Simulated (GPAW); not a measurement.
## N K ELNES/XANES of wurtzite (GaN)₁₋ₓ(InN)ₓ at x = 0 from DFT

Aim: the N K edge in wurtzite (GaN)₁₋ₓ(InN)ₓ at x = 0, one member of a composition series.

Calculated with GPAW 26.7.0; X-ray absorption from dipole matrix elements to empty bands, plane-wave PAW LDA.

**1. The starting structure**

The structure is hexagonal, space group P6_3mc (No. 186). Conventional cell: a = 3.189 Å, b = 3.189 Å, c = 5.185 Å, α = 90.00°, β = 90.00°, γ = 120.00°. Nearest to Ga lie 4 N at 1.95 Å. N has 4 Ga at 1.95 Å nearest. 16-atom wurtzite cell, 0 of 8 Ga sites taken by In at random, lattice constants typed for the ends and interpolated (Vegard). Farther neighbours and most contacts between anions are not listed.

As a file:

```xyz
16
Lattice="6.3780 0.0000 0.0000 0.0000 5.5235 0.0000 0.0000 0.0000 5.1850" Properties=species:S:1:pos:R:3 pbc="T T T"
Ga    0.0000    0.0000    0.0000
N     0.0000    1.8412    0.6425
Ga    0.0000    1.8412    2.5925
N     0.0000    0.0000    3.2350
Ga    1.5945    2.7618    0.0000
N     1.5945    4.6029    0.6425
Ga    1.5945    4.6029    2.5925
N     1.5945    2.7618    3.2350
Ga    3.1890    0.0000    0.0000
N     3.1890    1.8412    0.6425
Ga    3.1890    1.8412    2.5925
N     3.1890    0.0000    3.2350
Ga    4.7835    2.7618    0.0000
N     4.7835    4.6029    0.6425
Ga    4.7835    4.6029    2.5925
N     4.7835    2.7618    3.2350
```

**2. Relaxation**

The cell was built by hand, so its atoms are relaxed first: near-edge features follow bond lengths closely.

Input file relax.py:

```python
import numpy as np
from ase import Atoms
from ase.parallel import parprint, paropen
from gpaw import GPAW, PW, FermiDirac, Mixer, MixerDif, setup_paths
from ase.optimize import BFGS

atoms = Atoms('GaNGaNGaNGaNGaNGaNGaNGaN',
    cell=[[6.378, 0, 0],
     [0, 5.52351, 0],
     [0, 0, 5.185]],
    scaled_positions=[[0, 0, 0],
     [0, 0.333333, 0.123907],
     [0, 0.333333, 0.5],
     [0, 0, 0.623907],
     [0.25, 0.5, 0],
     [0.25, 0.833333, 0.123907],
     [0.25, 0.833333, 0.5],
     [0.25, 0.5, 0.623907],
     [0.5, 0, 0],
     [0.5, 0.333333, 0.123907],
     [0.5, 0.333333, 0.5],
     [0.5, 0, 0.623907],
     [0.75, 0.5, 0],
     [0.75, 0.833333, 0.123907],
     [0.75, 0.833333, 0.5],
     [0.75, 0.5, 0.623907]],
    pbc=True)
atoms.calc = GPAW(legacy_gpaw=True, mode=PW(500, force_complex_dtype=True), xc='LDA', setups={},
    kpts={'size': (3, 3, 3), 'gamma': True}, occupations=FermiDirac(0.08),
    charge=0, mixer=Mixer(0.1, 5, 50), maxiter=150,
    convergence={'density': 0.0001, 'eigenstates': 1e-6}, txt='relax.txt')
steps = []
opt = BFGS(atoms, logfile='-')
opt.attach(lambda: steps.append([atoms.get_potential_energy(), float(np.linalg.norm(atoms.get_forces(), axis=1).max())]))
done = opt.run(fmax=0.05, steps=30)
out = dict(done=bool(done), steps=steps, frac=atoms.get_scaled_positions().tolist())
import json
with paropen('out.json', 'w') as f:
    json.dump(out, f)
```

Launch:

```bash
$ OMP_NUM_THREADS=1 mpirun -n 4 gpaw python relax.py
```

Numbers of over 12 decimals in the logs are rounded to 6 here.

What it wrote:

```text
Input parameters:
  convergence: {density: 0.0001,
                eigenstates: 1e-06}
  kpts: {gamma: True,
         size: (3, 3, 3)}
  maxiter: 150
  mixer: {backend: pulay,
          beta: 0.1,
          method: separate,
          nmaxold: 5,
          weight: 50}
  mode: {ecut: 500.0,
         force_complex_dtype: True,
         name: pw}
  occupations: {fixmagmom: False,
                name: fermi-dirac,
[...]
1    33     10.16307    0.00000

Fermi level: 7.14333

Gap: 1.919 eV
Transition (v -> c):
  (s=0, k=0, n=31, [0.00, 0.00, 0.00]) -> (s=0, k=0, n=32, [0.00, 0.00, 0.00])
No difference between direct/indirect transitions

Forces in eV/Ang:
[...]
14 Ga    0.00041   -0.00066    0.03331
 15 N    -0.00248    0.00052   -0.03052
Step     Time          Energy          fmax
BFGS:    0 02:05:17     -106.066782        0.086960
BFGS:    1 02:05:21     -106.067591        0.045182
[key lines of the parts left out:]
Converged after 4 iterations.
Dipole moment: (-0.000000, 4.737245, -5.930273) |e|*Ang
Free energy:   -106.067591
```

It took 23 s on 4 MPI ranks of Arm Neoverse V1, shared host; peak memory 0.24 GiB.

In 1 steps the energy fell by 1 meV (energies extrapolated to zero smearing) and the largest force to 0.045 eV/Å. No atom moved by more than 0.005 Å.

**3. Ground state of the crystal**

The ground state comes first: it tells whether the system has a gap, which decides how the excited electron is treated.

Input file scf.py:

```python
import numpy as np
from ase import Atoms
from ase.parallel import parprint, paropen
from gpaw import GPAW, PW, FermiDirac, Mixer, MixerDif, setup_paths
from gpaw.test import gen
setup_paths.insert(0, '.')
gen('N', name='nch1s', xcname='LDA', corehole=(1, 0, 0), write_xml=True)
from gpaw.mpi import world
world.barrier()

atoms = Atoms('GaNGaNGaNGaNGaNGaNGaNGaN',
    cell=[[6.378, 0, 0],
     [0, 5.52351, 0],
     [0, 0, 5.185]],
    scaled_positions=[[0, 0.0000033, 0.0001793],
     [0, 0.333329, 0.1236679],
     [0, 0.3333297, 0.500181],
     [0, 0.000004, 0.6237834],
     [0.25, 0.5000032, 0.0001793],
     [0.2500117, 0.8333289, 0.1236679],
     [0.25, 0.8333298, 0.500181],
     [0.2500117, 0.5000041, 0.6237834],
     [0.5, 0.0000032, 0.0001794],
     [0.5, 0.3333289, 0.1236678],
     [0.5, 0.3333298, 0.5001811],
     [0.5, 0.0000041, 0.6237833],
     [0.75, 0.5000032, 0.0001793],
     [0.7499883, 0.8333289, 0.1236679],
     [0.75, 0.8333298, 0.500181],
     [0.7499883, 0.5000041, 0.6237834]],
    pbc=True)
atoms.calc = calc = GPAW(legacy_gpaw=True, mode=PW(500, force_complex_dtype=True), xc='LDA', setups={1: 'nch1s'},
    kpts={'size': (4, 5, 5), 'gamma': True}, occupations=FermiDirac(0.05),
    charge=0, mixer=Mixer(0.1, 5, 50), maxiter=150,
    convergence={'density': 0.0001, 'eigenstates': 1e-6}, txt='scf.txt')
energy = atoms.get_potential_energy() + calc.get_reference_energy()
ef = calc.get_fermi_level()
out = dict(energy=energy, fermi=ef, forces=atoms.get_forces().tolist())
parprint(f'all-electron energy {energy:.4f} eV, Fermi level {ef:.4f} eV')
ev = np.array([[calc.get_eigenvalues(k, s) for k in range(len(calc.get_ibz_k_points()))] for s in range(calc.get_number_of_spins())])
out['homo'], out['lumo'], out['counts'] = ev[ev < ef].max(), ev[ev > ef].min(), sorted(set((ev < ef).sum((0, 2)).tolist()))
out['filled'] = (ev[:, 0] < ef).sum(1).tolist()
import json
with paropen('out.json', 'w') as f:
    json.dump(out, f)
```

Launch:

```bash
$ OMP_NUM_THREADS=1 mpirun -n 4 gpaw python scf.py
```

What it wrote:

```text
Input parameters:
  convergence: {density: 0.0001,
                eigenstates: 1e-06}
  kpts: {gamma: True,
         size: (4, 5, 5)}
  maxiter: 150
  mixer: {backend: pulay,
          beta: 0.1,
          method: separate,
          nmaxold: 5,
          weight: 50}
  mode: {ecut: 500.0,
         force_complex_dtype: True,
         name: pw}
  occupations: {fixmagmom: False,
                name: fermi-dirac,
                width: 0.05}
  setups: {1: nch1s}

Initialize ...

[... PAW data sets ...]

Reference energy: -434231.444372  # eV

Spin-paired calculation

[... convergence settings ...]
Symmetries present (total): 2
  [... symmetry matrices ...]

100 k-points: 4 x 5 x 5 Monkhorst-Pack grid + [1/8,0.000000,0.000000]
39 k-points in the irreducible part of the Brillouin zone
       k-points in crystal coordinates                weights
   0:     0.00000000    0.00000000    0.00000000          1/100
   1:     0.00000000    0.00000000    0.20000000          2/100
   2:     0.00000000    0.00000000    0.40000000          2/100
   3:     0.00000000    0.20000000   -0.40000000          2/100
   4:     0.00000000    0.20000000   -0.20000000          2/100
   5:     0.00000000    0.20000000    0.00000000          2/100
   6:     0.00000000    0.20000000    0.20000000          2/100
   7:     0.00000000    0.20000000    0.40000000          2/100
   8:     0.00000000    0.40000000   -0.40000000          2/100
   9:     0.00000000    0.40000000   -0.20000000          2/100
          ...
  38:     0.50000000    0.40000000    0.40000000          2/100

Wave functions: Plane wave expansion
  Cutoff energy: 500.000 eV
  Number of coefficients (min, max): 4614, 4662
  Pulay-stress correction: 0.000000 eV/Ang^3 (de/decut=0.000000)
  Using FFTW library
  Wavefunction extrapolation:
    Improved wavefunction reuse through dual PAW basis

Occupation numbers: Fermi-Dirac:
  width: 0.0500  # eV

Eigensolver
   Davidson(niter=2)

Densities:
  Coarse grid: 35*30*27 grid
  Fine grid: 70*60*54 grid
  Total Charge: 0.000000

Density mixing:
  Method: separate
  Backend: pulay
  Linear mixing parameter: 0.1
  old densities: 5
  Width of damping distribution: 1.1
  Damping of long wavelength oscillations: 50

[... Hamiltonian set-up ...]
Number of atoms: 16
Number of atomic orbitals: 64
Number of bands in calculation: 43
Number of valence electrons: 64
Bands to converge: occupied

... initialized

Initializing position-dependent things.

Density initialized from atomic densities
Creating initial wave functions:
  43 bands from LCAO basis set

Positions:
   0 Ga     0.000000    0.000018    0.000930    ( 0.0000,  0.0000,  0.0000)
   1 N      0.000000    1.841146    0.641218    ( 0.0000,  0.0000,  0.0000)
   2 Ga     0.000000    1.841150    2.593438    ( 0.0000,  0.0000,  0.0000)
   3 N      0.000000    0.000022    3.234317    ( 0.0000,  0.0000,  0.0000)
   4 Ga     1.594500    2.761773    0.000930    ( 0.0000,  0.0000,  0.0000)
   5 N      1.594575    4.602901    0.641218    ( 0.0000,  0.0000,  0.0000)
   6 Ga     1.594500    4.602905    2.593438    ( 0.0000,  0.0000,  0.0000)
[...]
13 N      4.783425    4.602901    0.641218    ( 0.0000,  0.0000,  0.0000)
  14 Ga     4.783500    4.602905    2.593438    ( 0.0000,  0.0000,  0.0000)
  15 N      4.783425    2.761778    3.234317    ( 0.0000,  0.0000,  0.0000)

Unit cell:
           periodic     x           y           z      points  spacing
  1. axis:    yes    6.378000    0.000000    0.000000    35     0.1822
  2. axis:    yes    0.000000    5.523510    0.000000    30     0.1841
  3. axis:    yes    0.000000    0.000000    5.185000    27     0.1920

  Lengths:   6.378000   5.523510   5.185000
  Angles:   90.000000  90.000000  90.000000

Effective grid spacing dv^(1/3) = 0.1861

iter:   1  -118.890290
iter:   2  -112.712292   -1.07  -0.57
iter:   3  -106.346711   -0.23  -0.68
iter:   4  -106.340170   -1.17  -1.14
iter:   5  -106.102168   -1.94  -1.49
iter:   6  -106.100999   -3.50  -2.43
iter:   7  -106.169548   -2.15  -2.46
iter:   8  -106.098562   -2.27  -1.86
iter:   9  -106.099017   -3.80  -3.37
iter:  10  -106.098939c  -5.22  -3.32
iter:  11  -106.098954c  -5.80  -4.03c
iter:  12  -106.098950c  -7.24c -3.71
iter:  13  -106.098941c  -5.85  -3.78
iter:  14  -106.098954c  -5.82  -4.31c
iter:  15  -106.098940c  -6.19c -3.71
iter:  16  -106.098940c  -6.88c -4.51c

Converged after 16 iterations.

Dipole moment: (-0.000000, 4.738766, -5.936008) |e|*Ang

Energy contributions relative to reference atoms: (reference = -434231.444372)

Kinetic:       +241.163341
Potential:     -206.554803
External:        +0.000000
XC:            -140.664466
Entropy (-ST):   -0.000000
Local:           -0.043012
SIC:             +0.000000
--------------------------
Free energy:   -106.098940
Extrapolated:  -106.098940

Showing only first 2 kpts
 Kpt  Band  Eigenvalues  Occupancy
  0    30      6.13722    2.00000
  0    31      6.13760    2.00000
  0    32      8.05885    0.00000
  0    33     10.30460    0.00000

  1    30      6.02175    2.00000
  1    31      6.02214    2.00000
  1    32      8.96099    0.00000
  1    33     10.38718    0.00000

Fermi level: 7.14470

Gap: 1.921 eV
Transition (v -> c):
  (s=0, k=0, n=31, [0.00, 0.00, 0.00]) -> (s=0, k=0, n=32, [0.00, 0.00, 0.00])
No difference between direct/indirect transitions

Forces in eV/Ang:
  0 Ga    0.00000   -0.00126    0.03943
  1 N     0.00000    0.00025   -0.05106
  2 Ga    0.00000    0.00127    0.03683
  3 N     0.00000   -0.00019   -0.02574
  4 Ga    0.00033   -0.00056    0.03895
  5 N     0.00325    0.00006   -0.05112
  6 Ga    0.00031    0.00056    0.03638
[...]
13 N    -0.00325    0.00006   -0.05112
 14 Ga   -0.00031    0.00056    0.03638
 15 N    -0.00321   -0.00007   -0.02567
Scalar-relativistic atomic LDA calculation for N (Nitrogen, Z=7)
Core hole in 1s state (1s occupation: 2.0)
300 radial gridpoints.
|------------------------------------------------|
|------------------------------------------------|
[... the atom generator's iteration count ...]

Energy contributions:
-------------------------
Kinetic:      +53.816217
XC:            -6.142385
Potential:   -101.727472
-------------------------
Total:        -54.053639

state      eigenvalue         ekin         rmax
-----------------------------------------------
1s^2.0 :   -14.019608    21.782698        0.149
2s^2.0 :    -0.676924     2.368146        1.016
2p^3.0 :    -0.265967     1.838177        0.965
-----------------------------------------------
(units: Bohr and Hartree)

Generating PAW setup
Kinetic energy of the core from tauc = 43.592016
Cutoffs:
rc(s)=1.140
rc(p)=1.000
rc(d)=1.090
rc(vbar)=1.120
rc(comp)=1.090
rc(nct)=1.140

Kinetic energy of the core states: 43.565395
Charge: 0.0
Core electrons: 2.0
Valence electrons: 5.0
Pseudo-core charge: 0.013034
Shape function alpha=8.417
Pseudo-electron charge 5.012684
state    eigenvalue         norm
--------------------------------
2s(2) :    -0.676924     1.071713
*s    :     0.323076
2p(3) :    -0.265967     0.952074
*p    :     0.734033
*d    :     0.000000
--------------------------------

Diagonalizing with gridspacing h=0.050

state   all-electron     PAW
-------------------------------
2s:      -0.676924    -0.677975
2p:      -0.265967    -0.268121
*d:                    0.048644
*f:                    0.076426
-------------------------------
all-electron energy -434337.5433 eV, Fermi level 7.1447 eV
```

The job ended after 61 s (4 MPI ranks; peak memory 0.3 GiB).

The mesh shows a gap of 1.92 eV. The excited electron is kept all the same, so that all members of the series, with or without a gap, are treated alike.

**4. Reference energy of the cell**

The photon energy needs a difference of total energies, so the cell and mesh of the coming hole run are first run without a hole.

scf.py: that of step 3 with these lines changed.

```diff
@@ -32,3 +32,3 @@
 atoms.calc = calc = GPAW(legacy_gpaw=True, mode=PW(500, force_complex_dtype=True), xc='LDA', setups={1: 'nch1s'},
-    kpts={'size': (4, 5, 5), 'gamma': True}, occupations=FermiDirac(0.05),
+    kpts={'size': (3, 3, 3), 'gamma': True}, occupations=FermiDirac(0.02),
     charge=0, mixer=Mixer(0.1, 5, 50), maxiter=150,
```

What it wrote:

```text
Input parameters:
  convergence: {density: 0.0001,
                eigenstates: 1e-06}
  kpts: {gamma: True,
         size: (3, 3, 3)}
  maxiter: 150
  mixer: {backend: pulay,
          beta: 0.1,
          method: separate,
          nmaxold: 5,
          weight: 50}
  mode: {ecut: 500.0,
         force_complex_dtype: True,
         name: pw}
  occupations: {fixmagmom: False,
                name: fermi-dirac,
[...]
2s(2) :    -0.676924     1.071713
*s    :     0.323076
2p(3) :    -0.265967     0.952074
*p    :     0.734033
*d    :     0.000000
--------------------------------

Diagonalizing with gridspacing h=0.050

state   all-electron     PAW
-------------------------------
2s:      -0.676924    -0.677975
2p:      -0.265967    -0.268121
*d:                    0.048644
*f:                    0.076426
-------------------------------
all-electron energy -434337.5120 eV, Fermi level 6.7876 eV
[key lines of the parts left out:]
Converged after 15 iterations.
Dipole moment: (-0.000000, 4.737156, -5.932543) |e|*Ang
Free energy:   -106.067589
Fermi level: 6.78759
```

Run time: 19 s. Hardware: 4 MPI ranks; peak memory 0.23 GiB.

Reference energy: -434337.512 eV with the cores included.

(Part 1 of 3 ends here.)

[Banner, clock and machine lines of the logs are left out without a mark of their own.]

[Logs are printed without paths, hosts, clocks, repeated set-up lines and the standing remarks that a program may print on its own settings, such as how far it seeks lower states.]

[Hosts, paths, dates, database ids (printed as entryN), source tags and the programs' standing remarks are cut or masked in the printed files.]

[Lists of maxima count a maximum above −3 eV only where it reaches 4 % of the highest in the window and stands out from its surroundings by 2 % of it (1.5 % where it reaches 55 %); shoulders and weaker maxima are passed over, and of the rest the first, up to two pre-edge ones and the few strongest are named.]
